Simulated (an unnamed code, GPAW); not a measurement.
# Cutoff, mesh and smearing for a 4-layer slab of Na(100)

Wanted: a convergence study on the slab a 4-layer slab of Na(100).

Main program and level: GPAW 26.7.0 and the unnamed code; unnamed-code plane waves; slab in vacuum with a dipole correction, relaxation, in the first sound run; inputs show where later runs differ.

**1. Set-up**

The cell holds 4 atoms: 4 Na. Cell: a = 4.230 Å, b = 4.230 Å, c = 24.345 Å, α = 90.0°, β = 90.0°, γ = 90.0°. Vacuum lies along c.

**2. Relaxation**

The atoms are relaxed first, since the surface dipole, and with it the work function, follows the positions of the outer layers. The lowest 2 atoms are held at bulk positions and keep their forces.

Input file input.yaml:

```yaml
crystal:
  lattice:
    - [4.23, 0.0, 0.0]
    - [0.0, 4.23, 0.0]
    - [0.0, 0.0, 24.345]
  atoms:
    - { symbol: Na, position: [0.5, 0.5, 0.3696857671] }
    - { symbol: Na, position: [0.0, 0.0, 0.4565619224] }
    - { symbol: Na, position: [0.5, 0.5, 0.5434380776] }
    - { symbol: Na, position: [0.0, 0.0, 0.6303142329] }
kpoints:
  mp_grid: { grid: [8, 8, 1] }
hamiltonian:
  xc: pbe
scf:
  occupations: { method: fermi_dirac, width: 0.1 }
efield:
  axis: 3
  dipole_correction: true
  ramp_width: 0.05
relax:
  f_tol: 0.02
  max_steps: 60
  constraints: [{ sites: [0, 1] }]
output:
  write_potential: true
  write_density: true
  volumetric_format: npy
```

Command:

```bash
$ dft run input.yaml --threads 4 --pin off --max-ram 8192MiB --backend cpu --events-out ev --progress --plain --runs-dir out
```

Numbers of over 12 decimals in the logs are rounded to 6 here.

The log of the run:

```text
Engine: dft, x86_64-unknown-linux-gnu
Pseudopotentials: kind: paw
Pseudopotential: Na, paw, valence charge 9, recommended cutoff 420 eV (normal), Na.paw
Functional definition: PBE
  parameter kappa = 0.804
  parameter beta = 0.066725
  exchange = pbe_x(kappa = kappa, mu = beta*pi^2/3)
  correlation = pbe_c(beta = beta)
Crystal: 4 atoms, lattice volume = 435.603 Å³
Basis set: ecut = 420 eV, 8389 PW (Γ), exchange–correlation on 60×60×360 points (8 copies of the dense FFT grid, shifted against one another)
Bands: 22, of which v1, the nominal top of the filled ones, is band 18 counted from 1 (17 counted from 0)
Symmetry: 8 space group operations
k-points: 15 of 64
Non-local potential: Na, projectors of the file, l = 0: 3, l = 1: 2, l = 2: 1
PAW form: soft (Blöchl's): semilocal exchange-correlation on the pseudo side does not see the compensation charge
PAW one-centre angular grid: Na, 110 points (default); XC on 64 Gauss nodes
Initial density: superposition of atomic densities (neutral atoms: chi_scale 0, normalization atom), corrected by the library's trained network
Initial wavefunctions: pseudopotential atomic-orbital guess
Functional: x = pbe(κ = 0.804, μ = 0.219515), c = pbe(β = 0.066725)
SCF iter   1: F=—  HF=-5945.212050 eV  |F-HF|=—  |Δ(HF+E_count)|=         —  Δρ=4.36e-4  dr2=8.11e-3  ethr=1.77e-3  p=0.000 e·Å  D=5.67e-14 V/Å  ΔV_dip=-0.00 eV  dr2_dipole=2.79e-10  V_vac-E_F(+/−)=2.57/2.57 eV  ⟨swp⟩=8.0  Hψ=1798  notcnv=0
efield: sawtooth ramp at fractional position 0.9750 (placed from the atoms, in the widest stretch of the axis that holds none; the zero of the levels goes with the place), width 0.0500; the density the first Hamiltonian is built on has a dipole p = 0.000 e·Å; the dipole correction subtracts the counter field D = 5.67e-14 V/Å, which shifts the + side's vacuum level by -0.00 eV against the − side's; the planar-averaged density in the ramp window peaks in size at 8.8e-6 e/Å³
preconditioner: auto → LDOS  [metal: Δε(μ)=0.130 eV  Ē_g=2.618 eV  σ=0.100 eV  W_gap=0.31  n_scr=40 (ndim 8)  ℏωp=3.6 eV  f_vac=0.575  D(μ)=1.70/eV (n_scr^D=6)  β→1.0]
SCF iter   2: F=—  HF=-5945.212157 eV  |F-HF|=—  |Δ(HF+E_count)|=   1.07e-4  Δρ=2.13e-4  dr2=1.91e-4  ethr=2.25e-5  p=-0.000 e·Å  D=-7.21e-8 V/Å  ΔV_dip=0.00 eV  dr2_dipole=1.75e-9  V_vac-E_F(+/−)=2.69/2.69 eV  ⟨swp⟩=2.1  Hψ=572  notcnv=0
SCF iter   3: F=—  HF=-5945.212189 eV  |F-HF|=—  |Δ(HF+E_count)|=   3.16e-5  Δρ=1.39e-4  dr2=5.32e-5  ethr=5.30e-7  p=-0.000 e·Å  D=-7.80e-7 V/Å  ΔV_dip=0.00 eV  dr2_dipole=1.43e-9  V_vac-E_F(+/−)=2.71/2.71 eV  ⟨swp⟩=2.0  Hψ=609  notcnv=0
iter 4 did not close the SCF: its close was put off for the readings that it lacked (scf_convergence_deferred on its scf_iter line)
SCF iter   4: F=-5945.212163 eV  HF=-5945.212164 eV  |F-HF|=1.58e-6  |Δ(HF+E_count)|=   2.46e-5  Δρ=2.75e-5  dr2=6.13e-6  ethr=1.48e-7  p=-0.000 e·Å  D=-1.05e-6 V/Å  ΔV_dip=0.00 eV  dr2_dipole=1.96e-10  V_vac-E_F(+/−)=2.71/2.71 eV  ⟨swp⟩=2.7  Hψ=608  notcnv=0
iter 5 did not close the SCF: its close was put off for the readings that it lacked (scf_convergence_deferred on its scf_iter line)
SCF iter   5: F=-5945.212165 eV  HF=-5945.212164 eV  |F-HF|=1.95e-7  |Δ(HF+E_count)|=   2.87e-8  Δρ=3.95e-6  dr2=2.22e-7  ethr=1.70e-8  p=-0.000 e·Å  D=-8.97e-7 V/Å  ΔV_dip=0.00 eV  dr2_dipole=5.06e-10  V_vac-E_F(+/−)=2.72/2.72 eV  ⟨swp⟩=2.0  Hψ=532  notcnv=0
SCF iter   6: F=-5945.212165 eV  HF=-5945.212165 eV  |F-HF|=7.73e-9  |Δ(HF+E_count)|=   2.28e-7  Δρ=9.73e-7  dr2=2.21e-8  ethr=6.16e-10  p=-0.000 e·Å  D=-1.17e-7 V/Å  ΔV_dip=0.00 eV  dr2_dipole=8.82e-12  V_vac-E_F(+/−)=2.72/2.72 eV  ⟨swp⟩=6.5  Hψ=1976  notcnv=0
SCF 1 converged in 6 iterations: F = -5945.212165 eV  dr2 = 2.21e-8
  greatest PAW one-centre occupation: 0.999 electrons in one spin orbital (limit 2), on the Na atom at site 0 (counted from 0), in its partial waves of l = 0
relax step   1: F+E_penalty+E_count = -5945.21216463 eV  Δ(F+E_penalty+E_count) = +0.000e0 eV  max|allowed force component| = 1.304e-2 eV/Å  Δτ_max = 0.0000 Å  (6 SCF iters, dr2 threshold 1.00e-5 eV, accepted)
Initial density: handed on by an earlier stage of this run
Initial wavefunctions: those handed on with the density
iter 1 solved again at ethr=6.32e-11 eV; its pass at ethr=3.10e-3 eV (dr2=2.28e-8 eV) is discarded
SCF iter   1: F=—  HF=-5945.212228 eV  |F-HF|=—  |Δ(HF+E_count)|=         —  Δρ=9.62e-7  dr2=2.27e-8  ethr=6.32e-11  p=-0.000 e·Å  D=-1.17e-7 V/Å  ΔV_dip=0.00 eV  dr2_dipole=8.82e-12  V_vac-E_F(+/−)=2.72/2.72 eV  ⟨swp⟩=1.0  Hψ=1024  notcnv=0
efield: sawtooth ramp at fractional position 0.9750 (handed on by an earlier solve), width 0.0500; the density the first Hamiltonian is built on has a dipole p = -0.000 e·Å; the dipole correction subtracts the counter field D = -1.17e-7 V/Å, which shifts the + side's vacuum level by +0.00 eV against the − side's; the planar-averaged density in the ramp window peaks in size at 8.6e-6 e/Å³
preconditioner: auto → LDOS  [metal: Δε(μ)=0.130 eV  Ē_g=2.626 eV  σ=0.100 eV  W_gap=0.31  n_scr=40 (ndim 8)  ℏωp=3.6 eV  f_vac=0.576  D(μ)=1.70/eV (n_scr^D=6)  β→1.0]
SCF iter   2: F=-5945.212165 eV  HF=-5945.212165 eV  |F-HF|=1.76e-9  |Δ(HF+E_count)|=   6.32e-5  Δρ=4.34e-7  dr2=3.73e-9  ethr=6.31e-11  p=-0.000 e·Å  D=-4.32e-8 V/Å  ΔV_dip=0.00 eV  dr2_dipole=1.16e-11  V_vac-E_F(+/−)=2.72/2.72 eV  ⟨swp⟩=7.7  Hψ=1792  notcnv=0
SCF 2 converged in 2 iterations: F = -5945.212165 eV  dr2 = 3.73e-9
  greatest PAW one-centre occupation: 0.999 electrons in one spin orbital (limit 2), on the Na atom at site 3 (counted from 0), in its partial waves of l = 0
relax step   2: F+E_penalty+E_count = -5945.21216464 eV  Δ(F+E_penalty+E_count) = -8.466e-9 eV  max|allowed force component| = 1.304e-2 eV/Å  Δτ_max = 0.0000 Å  (2 SCF iters, accepted)
NSCF: frozen V_eff on 15 k-points
the band table was solved once a step of the walk had ended and its energy, with any forces and stress, was formed, with the checks that follow a solve (1845 applications of the Hamiltonian). They found nothing against the state; the energy, forces and stress were not computed again (output.eigenvalues in the input reference)
WARN: The output density's exchange-correlation potential varies sharply where the density is thin. Do not read a vacuum level from v_tot or v_xc, or from such a field of the output density. On a cell that repeats whose density bears no net charge and no dipole along the vacuum's axis use v_es (v_loc + v_h of the components); under efield.dipole_correction with no amplitude use v_es + v_field, which holds any externa [...]
SCF converged after 2 iterations
Free energy (F): -5945.212165 eV
Harris-Foulkes:  -5945.212165 eV  (|F-HF|=1.76e-9)
Internal energy: -5945.152356 eV  (E = F + TS)
E sigma→0 (E₀):  -5945.182260 eV
Entropy (-TS):   -0.059808 eV (-14.952 meV/atom)
Fermi energy:    -1.120873 eV
Dipole field:    D = 0.000003 V/Å  (p = 0.000007 e·Å, saw-weighted, corrected)
Work function:   Φ+ = 2.7163 eV   Φ− = 2.7164 eV
Levels:          The Fermi level and band energies are counted from a zero that moves with the ramp; work functions are not
--- Per-component energies (eV) ---
  E_band       = -1074.499623
  E_kinetic    = 479.665687
  E_local      = -17452.988452  (includes V_loc(G=0)·N_el)
  E_nonlocal   = 460.191847
  E_hartree    = 7897.129876
  E_xc         = -152.406467
  E_vxc        = -195.784340  (∫ρ·V_xc dr)
  E_paw        = -1052.697588  (= ΣΔE_a)
  E_vpaw       = -159.849922  (= ΣTr[D̂ρ^β])
  E_aug_tail   = -0.000126  (compensation charges beyond the density's cutoff)
  E_efield     = 0.000000  (sawtooth field / dipole correction)
  E_vefield    = 0.000000  (∫n·V_field dr)
  E_ewald      = 3875.952867
  E_smearing   = -0.059808  (= −TS)
  E_closure    = -0.000000  (closes the sum)
  Σ components = -5945.212165   (vs F -5945.212165, Δ=0.00e0)
--- Forces (eV/Å), atoms counted from 1 ---
  atom   1  Na     0.00000000     0.00000000     0.00076466
  atom   2  Na    -0.00000000     0.00000000     0.01304131
  atom   3  Na     0.00000000     0.00000000    -0.01304235
  atom   4  Na    -0.00000000     0.00000000    -0.00076449
  max |Σ_I F_I| component: 8.60e-7 eV/Å
--- Band table (eV; the first three rows and the last of 15) ---
  k-point 0: bands = [... 14 lower, -26.0812, -26.0812, -4.0438, -3.0696, -1.6801, -0.3121, 0.8369, 1.6319]
  k-point 1: bands = [... 14 lower, -26.0818, -26.0817, -3.9090, -2.9365, -1.5493, -0.1856, 0.9640, 1.7453]
  k-point 2: bands = [... 14 lower, -26.0829, -26.0829, -3.5066, -2.5389, -1.1586, 0.1777, 0.6427, 1.3030]
  k-point 14: bands = [... 14 lower, -26.0833, -26.0833, -0.0953, -0.0953, 0.3739, 0.3739, 0.8154, 0.8154]
--- Relaxed structure (2 steps of the walk, 2 accepted, 0 SCFs on fresh bases) ---
  F+E_penalty+E_count = -5945.21216464 eV   max|allowed force component| = 1.304e-2 eV/Å
  atoms:
    - { symbol: Na, position: [0.5, 0.5, 0.3696857671] }
    - { symbol: Na, position: [0.0, 0.0, 0.456562] }
    - { symbol: Na, position: [0.5, 0.5, 0.543438] }
    - { symbol: Na, position: [0.0, 0.0, 0.630314] }
```

It took 2.8 s on 4 threads of AMD EPYC 9R14 (Zen 4), shared host; peak memory 0.7 GiB.

No atom moved by 0.005 Å in the relaxation.

Numbers from this step:

* free energy: -5945.2122 eV
* smearing term TS: 0.05981 eV
* symmetry operations: 8
* upper work function: 2.716 eV
* lower work function: 2.716 eV
* dipole along the normal: 7.38e-6 e·Å
* dipole field: 3.07e-6 V/Å
* vacuum level above: 1.595 eV
* vacuum level below: 1.596 eV

The electrostatic potential energy of an electron (with the applied field's), less the Fermi level, planar mean by z:

z (Å), electrostatic potential energy of an electron (with the applied field's), less the Fermi level, planar mean (eV) and a bar from the least value:
```
      0.0       2.72 ##############################
      0.5       2.72 ##############################
      1.0       2.72 ##############################
      1.5       2.72 ##############################
      2.0       2.72 ##############################
      2.5       2.72 ##############################
      3.0       2.72 ##############################
      3.5       2.72 ##############################
      4.0       2.71 ##############################
      4.5       2.71 ##############################
      5.0       2.71 ##############################
      5.5       2.69 ##############################
      6.0       2.66 ##############################
      6.5       2.59 #############################
      7.0       2.42 #############################
      7.5       2.06 ###########################
      8.0       1.32 #######################
      8.5      -0.67 ##############
      9.0      -3.53 
      9.5      -0.75 #############
     10.0       0.80 #####################
     10.5       0.03 #################
     11.0      -3.15 ##
     11.5      -1.48 ##########
     12.0       0.71 ####################
     12.5       0.41 ###################
     13.0      -2.61 ####
     13.5      -2.31 ######
     14.0       0.55 ####################
     14.5       0.63 ####################
     15.0      -1.93 ########
     15.5      -3.15 ##
     16.0       0.26 ##################
     16.5       1.61 #########################
     17.0       2.20 ############################
     17.5       2.49 #############################
     18.0       2.62 ##############################
     18.5       2.68 ##############################
     19.0       2.70 ##############################
     19.5       2.71 ##############################
     20.0       2.71 ##############################
     20.5       2.72 ##############################
     21.0       2.72 ##############################
     21.5       2.72 ##############################
     22.0       2.72 ##############################
     22.5       2.72 ##############################
     23.0       2.72 ##############################
     23.5       2.72 ##############################
     24.0       2.72 ##############################
```

Table of valence density, planar mean by z:

```
z (Å)  valence density, planar mean (e/Å³)
  4.5                               6.2e-5
  5.0                               1.6e-4
  5.5                               3.9e-4
  6.0                               8.8e-4
  6.5                              0.00196
  7.0                              0.00416
  7.5                              0.00805
  8.0                               0.0174
  8.5                                0.145
  9.0                                0.633
  9.5                                0.156
 10.0                               0.0357
 10.5                               0.0870
 11.0                                0.594
 11.5                                0.273
 12.0                               0.0380
 12.5                               0.0536
 13.0                                0.479
 13.5                                0.427
 14.0                               0.0492
 14.5                               0.0415
 15.0                                0.326
 15.5                                0.554
 16.0                               0.0595
 16.5                               0.0129
 17.0                              0.00661
 17.5                              0.00332
 18.0                              0.00154
 18.5                               6.9e-4
 19.0                               2.9e-4
 19.5                               1.3e-4
 20.0                               5.9e-5
```

The atoms hardly moved: the energy changed by under 0.1 meV.

(Part 1 of 4 ends here.)

[Logs are printed without paths, hosts, clocks, repeated set-up lines and the standing remarks that a program may print on its own settings, such as how far it seeks lower states.]

[Hosts, paths, dates, database ids (printed as entryN), source tags and the programs' standing remarks are cut or masked in the printed files.]
